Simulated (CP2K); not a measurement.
# Core excitations of trifluoroethanol, part 2 of 2

Wanted: line positions and strengths at the F K edge of trifluoroethanol.

CP2K 2026.2; core excitations of trifluoroethanol by linear-response TDDFT with core-valence separation.

So far. Step 4 (GW2X correction, F K edge): Against PBEh(45%) in aug-cc-pVDZ, the leading line moves by +6.48 eV, to 690.58 eV. Step 5 (Another basis, F K edge): Against PBEh(45%) in aug-cc-pVDZ, the leading line moves by -0.60 eV, to 683.50 eV; the strength of F4's goes from 0.0304 to 0.0355. The next line of F4 over the strength cut lies 1.45 eV higher, against 1.08.

## (6) Scalar relativity, F K edge

Level of this step: core excitations by linear-response TDDFT with core-valence separation, all-electron GAPW, PBEh(45%) (CP2K).

Changed: relativity from none to ZORA.

File run.inp:

```
&GLOBAL
  PROJECT mol
  RUN_TYPE ENERGY
  PRINT_LEVEL LOW
  PREFERRED_DIAG_LIBRARY SCALAPACK
&END GLOBAL
&FORCE_EVAL
  &DFT
    BASIS_SET_FILE_NAME EMSL_BASIS_SETS
    POTENTIAL_FILE_NAME POTENTIAL
    AUTO_BASIS RI_XAS MEDIUM
    CHARGE 0
    &MGRID
      CUTOFF 300
      REL_CUTOFF 50
      NGRIDS 5
    &END MGRID
    &QS
      METHOD GAPW
    &END QS
    &POISSON
      PERIODIC NONE
      PSOLVER WAVELET
    &END POISSON
    &SCF
      SCF_GUESS ATOMIC
      EPS_SCF 1.0E-07
      MAX_SCF 60
    &END SCF
    &RELATIVISTIC
      METHOD ZORA
      ZORA_TYPE MP
      TRANSFORMATION ATOM
    &END RELATIVISTIC
    &XC
      &XC_FUNCTIONAL
        &HYB_GGA_XC_PBEH
          _BETA 0.45
        &END HYB_GGA_XC_PBEH
      &END XC_FUNCTIONAL
      &HF
        FRACTION 0.45
        &MEMORY
          MAX_MEMORY 3600
        &END MEMORY
      &END HF
    &END XC
    &XAS_TDP
      &DONOR_STATES
        DEFINE_EXCITED BY_INDEX
        ATOM_LIST 4
        STATE_TYPES 1s
        N_SEARCH 6
        LOCALIZE
      &END DONOR_STATES
      TAMM_DANCOFF T
      N_EXCITED 30
      GRID F 150 200
      &KERNEL
        RI_REGION 3
        &XC_FUNCTIONAL
          &HYB_GGA_XC_PBEH
            _BETA 0.45
          &END HYB_GGA_XC_PBEH
        &END XC_FUNCTIONAL
        &EXACT_EXCHANGE
          FRACTION 0.45
        &END EXACT_EXCHANGE
      &END KERNEL
    &END XAS_TDP
    &LOCALIZE
    &END LOCALIZE
  &END DFT
  &SUBSYS
    &CELL
      ABC 12 12 12
      PERIODIC NONE
    &END CELL
    &TOPOLOGY
      &CENTER_COORDINATES
      &END CENTER_COORDINATES
    &END TOPOLOGY
    &COORD
      O    -1.614983   -0.261800    0.181591
      C    -0.408841    0.467738    0.361435
      C     0.819714   -0.295453   -0.132196
      F     0.675814   -0.626864   -1.462725
      F     1.951342    0.469613   -0.004700
      F     1.039385   -1.453476    0.547779
      H    -1.754122   -0.383547   -0.774648
      H    -0.291643    0.641264    1.438069
      H    -0.416665    1.442526   -0.154605
    &END COORD
    &KIND O
      BASIS_SET aug-cc-pVDZ
      POTENTIAL ALL
    &END KIND
    &KIND C
      BASIS_SET aug-cc-pVDZ
      POTENTIAL ALL
    &END KIND
    &KIND F
      BASIS_SET aug-cc-pVDZ
      POTENTIAL ALL
    &END KIND
    &KIND H
      BASIS_SET aug-cc-pVDZ
      POTENTIAL ALL
    &END KIND
  &END SUBSYS
&END FORCE_EVAL
```

Started as:

```
OMP_NUM_THREADS=2 cp2k.psmp -i run.inp -o run.out
```

Numbers of over 12 decimals in the logs are rounded to 6 here.

The log of the run:

```text
 [... SCF ...]
 Total energy:                                              -452.855457
 [...]
  # Start of calculations for donor state of type 1s for atom   4 of kind F
    The following localized MO(s) have been associated with the donor state(s)
    based on the overlap with the components of a minimal STO basis:
                                             Spin   MO index     overlap(sum)
                                                1          2          0.99662
    The next best overlap for spin 1 is 0.00000 for MO with index    1
    Mulliken population analysis retricted to the associated MO(s) yields:
                                                  Spin  MO index     charge
                                                     1         2      0.997
    Calculations done:
    First singlet XAS excitation energy (eV):                685.631870
  !===========================================================================!
  !     End of TDDFPT driven X-rays absorption spectroscopy calculations      !
  !===========================================================================!
 ENERGY| Total FORCE_EVAL ( QS ) energy [hartree]           -452.855457
```

Elapsed: 40 s, on 2 threads of Arm Neoverse V2, shared host; peak memory 1.5 GiB.

Against PBEh(45%) in aug-cc-pVDZ, the leading line moves by +1.53 eV, to 685.63 eV.

## (7) Another input, F K edge

In this try the input is made faulty on purpose, to show what that does.

File run.inp:

```
&GLOBAL
  PROJECT mol
  RUN_TYPE ENERGY
  PRINT_LEVEL LOW
  PREFERRED_DIAG_LIBRARY SCALAPACK
&END GLOBAL
&FORCE_EVAL
  &DFT
    BASIS_SET_FILE_NAME EMSL_BASIS_SETS
    POTENTIAL_FILE_NAME POTENTIAL
    AUTO_BASIS RI_XAS MEDIUM
    CHARGE 0
    &MGRID
      CUTOFF 300
      REL_CUTOFF 50
      NGRIDS 5
    &END MGRID
    &QS
      METHOD GAPW
    &END QS
    &POISSON
      PERIODIC NONE
      PSOLVER WAVELET
    &END POISSON
    &SCF
      SCF_GUESS ATOMIC
      EPS_SCF 1.0E-07
      MAX_SCF 60
    &END SCF
    &XC
      &XC_FUNCTIONAL
        &HYB_GGA_XC_PBEH
          _BETA 0.45
        &END HYB_GGA_XC_PBEH
      &END XC_FUNCTIONAL
      &HF
        FRACTION 0.45
        &MEMORY
          MAX_MEMORY 3600
        &END MEMORY
      &END HF
    &END XC
    &XAS_TDP
      &DONOR_STATES
        DEFINE_EXCITED BY_INDEX
        ATOM_LIST 4
        STATE_TYPES 1s
        N_SEARCH 6
        LOCALIZE
      &END DONOR_STATES
      TAMM_DANCOFF T
      N_EXCITED 30
      GRID F 150 200
      &KERNEL
        RI_REGION 3
        &XC_FUNCTIONAL
          &HYB_GGA_XC_PBEH
            _BETA 0.45
          &END HYB_GGA_XC_PBEH
        &END XC_FUNCTIONAL
        &EXACT_EXCHANGE
          FRACTION 0.45
        &END EXACT_EXCHANGE
      &END KERNEL
    &END XAS_TDP
    &LOCALIZE
    &END LOCALIZE
  &END DFT
  &SUBSYS
    &CELL
      ABC 6 6 6
      PERIODIC NONE
    &END CELL
    &TOPOLOGY
      &CENTER_COORDINATES
      &END CENTER_COORDINATES
    &END TOPOLOGY
    &COORD
      O    -1.614983   -0.261800    0.181591
      C    -0.408841    0.467738    0.361435
      C     0.819714   -0.295453   -0.132196
      F     0.675814   -0.626864   -1.462725
      F     1.951342    0.469613   -0.004700
      F     1.039385   -1.453476    0.547779
      H    -1.754122   -0.383547   -0.774648
      H    -0.291643    0.641264    1.438069
      H    -0.416665    1.442526   -0.154605
    &END COORD
    &KIND O
      BASIS_SET aug-cc-pVDZ
      POTENTIAL ALL
    &END KIND
    &KIND C
      BASIS_SET aug-cc-pVDZ
      POTENTIAL ALL
    &END KIND
    &KIND F
      BASIS_SET aug-cc-pVDZ
      POTENTIAL ALL
    &END KIND
    &KIND H
      BASIS_SET aug-cc-pVDZ
      POTENTIAL ALL
    &END KIND
  &END SUBSYS
&END FORCE_EVAL
```

The log of the run:

```text
 [... SCF ...]
 *** WARNING in pw/ps_wavelet_methods.F:234 :: Density non-zero on the ***
 *** edges of the unit cell: wrong results in WAVELET solver           ***
 *** WARNING in pw/ps_wavelet_methods.F:234 :: Density non-zero on the ***
 *** edges of the unit cell: wrong results in WAVELET solver           ***
 *** WARNING in pw/ps_wavelet_methods.F:234 :: Density non-zero on the ***
 *** edges of the unit cell: wrong results in WAVELET solver           ***
 *** WARNING in pw/ps_wavelet_methods.F:234 :: Density non-zero on the ***
[...]
Mulliken population analysis retricted to the associated MO(s) yields:
                                                  Spin  MO index     charge
                                                     1         2      0.998
    Calculations done:
    First singlet XAS excitation energy (eV):                680.435439
  !===========================================================================!
  !     End of TDDFPT driven X-rays absorption spectroscopy calculations      !
  !===========================================================================!
 ENERGY| Total FORCE_EVAL ( QS ) energy [hartree]           -452.407499
[key lines of the parts left out:]
Total energy:                                              -452.407499
```

Elapsed: 25 s, on 2 threads; peak memory 1 GiB.

The input has a fault: the box is far too small for the diffuse states. Against PBEh(45%) in aug-cc-pVDZ, the leading line moves by +0.03 eV, to 684.13 eV; the strength of F4's goes from 0.0304 to 0.0270. The next line of F4 over the strength cut lies 0.56 eV higher, against 1.08.

```
            atom  energy (eV)  states  strength, one atom
F4 (bonded to C)       684.13       1              0.0270
                       684.69       1              0.0118
                       685.66       1              0.0040
                       685.79       1              0.0057
```

## (8) The F K edge level by level

```csv
level,exact exchange (%),F4 (eV)
PBEh(45%),45,684.10
PBEh(45%) + GW2X,45,690.58
```

Leading lines.

## (9) What came out

```
F 1s ionisation energy, PBEh(45%) + GW2X  : F4 693.53 eV
F K edge, leading lines, PBEh(45%) + GW2X : F4 690.58 eV
```

**Reading.** ZORA raises the F K line by 1.53 eV in this basis. Lines are vertical, at one geometry, with no vibrational structure. GW2X ionisation energies and lines can be off by 1 to 2 eV either way, and a good line position may hide errors that cancel. Atoms with the same bonds but other surroundings in this conformer are left out. These values hold no scalar relativity, about 0.7 eV for F 1s. Rydberg lines, and the discretised continuum above threshold, depend on the basis and the box.

[Banner, clock and machine lines of the logs are left out without a mark of their own.]

[Logs are printed without paths, hosts, clocks, repeated set-up lines and the standing remarks that a program may print on its own settings, such as how far it seeks lower states.]

[Hosts, paths, dates, database ids (printed as entryN), source tags and the programs' standing remarks are cut or masked in the printed files.]
